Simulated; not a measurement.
# A breaking trace: apex to apex contact, between Al (111) faces with pyramids, part 8 of 8

Aim: conductance and force as the electrodes are drawn apart.

DFT PBE, plane waves, PAW; relaxation of a junction, electrodes held but for their tips (the session's first sound run).

So far, conductance of the junction (G₀): step 3 (transmission, displacement 0 Å) 0.969; step 9 (displacement 0.9 Å) 0.826; step 11 (displacement 1.2 Å) 0.609; step 13 (displacement 1.5 Å) 0.407; step 15 (displacement 1.9 Å) 0.209.

### Step 18. The open system, box 25.6 Å, displacement 2.4 Å

This step: DFT PBE, plane waves, PAW; transmission of a junction between electrodes.

The transmission is computed for this geometry in the same way.

input.yaml

```yaml
crystal:
  lattice:
    - [8.570134188, 0.0, 0.0]
    - [4.285067094, 7.4219539206, 0.0]
    - [0.0, 0.0, 25.6369467319]
  atoms:
    - { symbol: Al, position: [0.722222222, 0.722222222, 1.0e-10] }
    - { symbol: Al, position: [0.722222222, 0.055555556, 1.0e-10] }
    - { symbol: Al, position: [0.722222222, 0.388888889, 1.0e-10] }
    - { symbol: Al, position: [0.055555556, 0.722222222, 1.0e-10] }
    - { symbol: Al, position: [0.0555555557, 0.0555555557, 1.0e-10] }
    - { symbol: Al, position: [0.0555555557, 0.3888888887, 1.0e-10] }
    - { symbol: Al, position: [0.388888889, 0.722222222, 1.0e-10] }
    - { symbol: Al, position: [0.3888888887, 0.0555555557, 1.0e-10] }
    - { symbol: Al, position: [0.388888889, 0.388888889, 1.0e-10] }
    - { symbol: Al, position: [0.8333333333, 0.8333333333, 0.0909817821] }
    - { symbol: Al, position: [0.833333333, 0.166666667, 0.0909817821] }
    - { symbol: Al, position: [0.833333333, 0.5, 0.0909817821] }
    - { symbol: Al, position: [0.166666667, 0.833333333, 0.0909817821] }
    - { symbol: Al, position: [0.1666666667, 0.1666666667, 0.0909817821] }
    - { symbol: Al, position: [0.166666667, 0.5, 0.0909817821] }
    - { symbol: Al, position: [0.5, 0.833333333, 0.0909817821] }
    - { symbol: Al, position: [0.5, 0.166666667, 0.0909817821] }
    - { symbol: Al, position: [0.5, 0.5, 0.0909817821] }
    - { symbol: Al, position: [0.9444444443, 0.9444444443, 0.1819635636] }
    - { symbol: Al, position: [0.944444444, 0.277777778, 0.1819635636] }
    - { symbol: Al, position: [0.9444444443, 0.6111111113, 0.1819635636] }
    - { symbol: Al, position: [0.277777778, 0.944444444, 0.1819635636] }
    - { symbol: Al, position: [0.277777778, 0.277777778, 0.1819635636] }
    - { symbol: Al, position: [0.277777778, 0.611111111, 0.1819635636] }
    - { symbol: Al, position: [0.6111111113, 0.9444444443, 0.1819635636] }
    - { symbol: Al, position: [0.611111111, 0.277777778, 0.1819635636] }
    - { symbol: Al, position: [0.611111111, 0.611111111, 0.1819635636] }
    - { symbol: Al, position: [0.3879941458, 0.3879941458, 0.2659158126] }
    - { symbol: Al, position: [0.7240117085, 0.3879941458, 0.2659158126] }
    - { symbol: Al, position: [0.3879941458, 0.7240117085, 0.2659158126] }
    - { symbol: Al, position: [0.5, 0.5, 0.3470363132] }
    - { symbol: Al, position: [0.5, 0.5, 0.561981905] }
    - { symbol: Al, position: [0.6120058542, 0.6120058542, 0.6431024057] }
    - { symbol: Al, position: [0.2759882915, 0.6120058542, 0.6431024057] }
    - { symbol: Al, position: [0.6120058542, 0.2759882915, 0.6431024057] }
    - { symbol: Al, position: [0.388888889, 0.388888889, 0.7270546546] }
    - { symbol: Al, position: [0.388888889, 0.722222222, 0.7270546546] }
    - { symbol: Al, position: [0.3888888887, 0.0555555557, 0.7270546546] }
    - { symbol: Al, position: [0.722222222, 0.388888889, 0.7270546546] }
    - { symbol: Al, position: [0.722222222, 0.722222222, 0.7270546546] }
    - { symbol: Al, position: [0.722222222, 0.055555556, 0.7270546546] }
    - { symbol: Al, position: [0.0555555557, 0.3888888887, 0.7270546546] }
    - { symbol: Al, position: [0.055555556, 0.722222222, 0.7270546546] }
    - { symbol: Al, position: [0.0555555557, 0.0555555557, 0.7270546546] }
    - { symbol: Al, position: [0.5, 0.5, 0.8180364361] }
    - { symbol: Al, position: [0.5, 0.833333333, 0.8180364361] }
    - { symbol: Al, position: [0.5, 0.166666667, 0.8180364361] }
    - { symbol: Al, position: [0.833333333, 0.5, 0.8180364361] }
    - { symbol: Al, position: [0.8333333333, 0.8333333333, 0.8180364361] }
    - { symbol: Al, position: [0.833333333, 0.166666667, 0.8180364361] }
    - { symbol: Al, position: [0.166666667, 0.5, 0.8180364361] }
    - { symbol: Al, position: [0.166666667, 0.833333333, 0.8180364361] }
    - { symbol: Al, position: [0.1666666667, 0.1666666667, 0.8180364361] }
    - { symbol: Al, position: [0.611111111, 0.611111111, 0.9090182181] }
    - { symbol: Al, position: [0.6111111113, 0.9444444443, 0.9090182181] }
    - { symbol: Al, position: [0.611111111, 0.277777778, 0.9090182181] }
    - { symbol: Al, position: [0.9444444443, 0.6111111113, 0.9090182181] }
    - { symbol: Al, position: [0.9444444443, 0.9444444443, 0.9090182181] }
    - { symbol: Al, position: [0.944444444, 0.277777778, 0.9090182181] }
    - { symbol: Al, position: [0.277777778, 0.611111111, 0.9090182181] }
    - { symbol: Al, position: [0.277777778, 0.944444444, 0.9090182181] }
    - { symbol: Al, position: [0.277777778, 0.277777778, 0.9090182181] }
kpoints:
  mp_grid: { grid: [4, 4, 1] }
scf:
  occupations: { method: fermi_dirac, width: 0.1 }
hamiltonian:
  xc: pbe
output:
  transmission:
    leads: [[53, 0]]
    e_range: [-0.42, 0.42]
    de: 0.035
    kmesh: [4, 4]
  write_potential: true
  write_density: true
  volumetric_format: npy
```

Launch:

```
dft run input.yaml --threads 16 --pin off --max-ram 61440MiB --backend cuda --events-out ev --progress --plain --runs-dir out --max-vram 78GiB
```

Numbers of over 12 decimals in the logs are rounded to 6 here.

What it wrote:

```text
[...]
Crystal: 62 atoms, lattice volume = 1630.693 Å³
Basis set: ecut = 420 eV, 31879 PW (Γ)
Bands: 155, of which v1, the nominal top of the filled ones, is band 93 counted from 1 (92 counted from 0)
Symmetry: 12 space group operations
[...]
k-points: 4 of 16
[...]
SCF converged after 7 iterations
[...]
--- Transmission ---
  basis      : 559 plane waves across, 32 finite elements along
  points     : 4, standing for a mesh of 4 x 4
  on the GPU : 4 of these points
[...]
filled         : 6.8 meV over the level at which it is neutral
    channels       : 1.206250e1 a spin
[...]
junction   : crystal 0 to crystal 0, -0.47 to 22.84 Å
    transmission   : 8.470249e-2 a spin
[...]
resistance     : 9.8794e-2 Ω µm² beyond half of each lead's own
```

Wall time 44 s (1 × NVIDIA GB200 with 16 threads of Arm Neoverse V2, shared host); peak memory 4.9 GiB.

The conductance is 0.0825 G₀. The conductance is 0.40 times that of the last run that gave one. The lead's Hamiltonian steps by 23.9 meV, which the program lets pass, though it counts in the error estimate. The largest term of the program's error estimate is 135 %, from band edges of the leads and from resonances.

### Step 19. Side by side

Times are for 1 × NVIDIA GB200 with 16 threads of Arm Neoverse V2, shared host. The runs compared:

```
no.  displacement (Å)  conductance at 300 K (G₀)  time  memory (GiB)
  1                 0                     0.9693  38 s           4.7
  2               0.3                      1.030  42 s           4.5
  3               0.6                     0.9900  38 s           4.8
  4               0.9                     0.8259  37 s           4.6
  5               1.2                     0.6094  39 s           4.6
  6               1.5                     0.4067  39 s           4.6
  7               1.9                     0.2088  43 s           4.6
  8               2.4                    0.08253  44 s           4.9
```

The runs together. Table of transmission by energy, zero at the Fermi level:

```
energy (eV)      0    0.3    0.9    1.2    1.9     2.4
     -0.420  0.904  0.991  0.889  0.666  0.212  0.0785
     -0.385  0.914  0.999  0.883  0.660  0.212  0.0790
     -0.350  0.919   1.00  0.878  0.655  0.211  0.0788
     -0.315  0.924   1.01  0.876  0.652  0.212  0.0795
     -0.280  0.935   1.01  0.872  0.646  0.208  0.0783
     -0.245  0.942   1.02  0.871  0.645  0.209  0.0791
     -0.210  0.983   1.04  0.855  0.625  0.191  0.0781
     -0.175  0.976   1.04  0.854  0.625  0.203  0.0772
     -0.140   1.00   1.06  0.842  0.613  0.198  0.0758
     -0.105   1.09   1.11  0.865  0.631  0.205  0.0785
     -0.070  0.985   1.03  0.850  0.634  0.212  0.0822
     -0.035  0.945   1.01  0.840  0.633  0.225  0.0895
      0.000  0.967   1.02  0.825  0.608  0.213  0.0847
      0.035  0.973   1.04  0.813  0.591  0.199  0.0782
      0.070  0.993   1.05  0.796  0.569  0.187  0.0734
      0.105   1.01   1.06  0.777  0.548  0.178  0.0697
      0.140   1.03   1.07  0.761  0.532  0.171  0.0672
      0.175   1.05   1.07  0.748  0.521  0.167  0.0648
      0.210   1.07   1.08  0.754  0.526  0.169  0.0670
      0.245   1.07   1.09  0.754  0.526  0.170  0.0677
      0.280   1.09   1.09  0.756  0.527  0.171  0.0684
      0.315   1.09   1.10  0.766  0.539  0.179  0.0724
      0.350   1.08   1.09  0.749  0.520  0.170  0.0688
      0.385   1.07   1.08  0.732  0.505  0.173  0.0670
      0.420   1.08   1.08  0.722  0.496  0.160  0.0656
```

### Step 20. Summary of results

```yaml
conductance_at_0_a: 0.969 G₀
conductance_at_0p3_a: 1.03 G₀
conductance_at_0p6_a: 0.990 G₀
conductance_at_0p9_a: 0.826 G₀
conductance_at_1p2_a: 0.609 G₀
conductance_at_1p5_a: 0.407 G₀
conductance_at_1p9_a: 0.209 G₀
conductance_at_2p4_a: 0.0825 G₀
largest_mean_force_between_two_steps_from_the_relaxed_energies: 1.37 nN
```

What this shows: Along the trace the conductance goes from 0.969 G₀ to 0.0825 G₀, with a maximum of 1.03 G₀ on the way. The mean force, from the relaxations' energies at zero smearing, peaks at 1.37 nN between 0 and 0.3 Å and falls to 0.01 nN by the last step, so the contact gives way after its peak and the current then tunnels. Over the last step the conductance falls by a factor 2.5 while the apex atoms part by 0.47 Å, or 2.0 per Å; vacuum tunnelling through a barrier of 4 to 5 eV gives about 2 per Å. From the first step to the last, the distance that grows most is that between the two tip atoms, from 2.97 to 5.51 Å. The largest force falls in the first interval, so the trace may begin past the contact's plateau. Only 8 atoms are free, and every relaxation keeps 12 symmetry operations or more, which bars some slips and sideways moves. On the relaxations' thin mesh such forces are good to some tenths of a nN. Each step is relaxed from the one before without thermal motion; a real trace also samples thermal rearrangements. Transport is coherent and elastic here: the atoms are frozen, so scattering by vibrations plays no part. The free region is short: held atoms still bear up to 0.5 eV/Å after a relaxation. In 7 runs the program finds the step of the lead's Hamiltonian too large, so longer leads may change the transmission. One term of the program's error estimate for a conductance, of a junction or of the perfect wire, reaches 413 % in this session.

[Logs are printed without paths, hosts, clocks, repeated set-up lines and the standing remarks that a program may print on its own settings, such as how far it seeks lower states.]

[Hosts, paths, dates, database ids (printed as entryN), source tags and the programs' standing remarks are cut or masked in the printed files.]
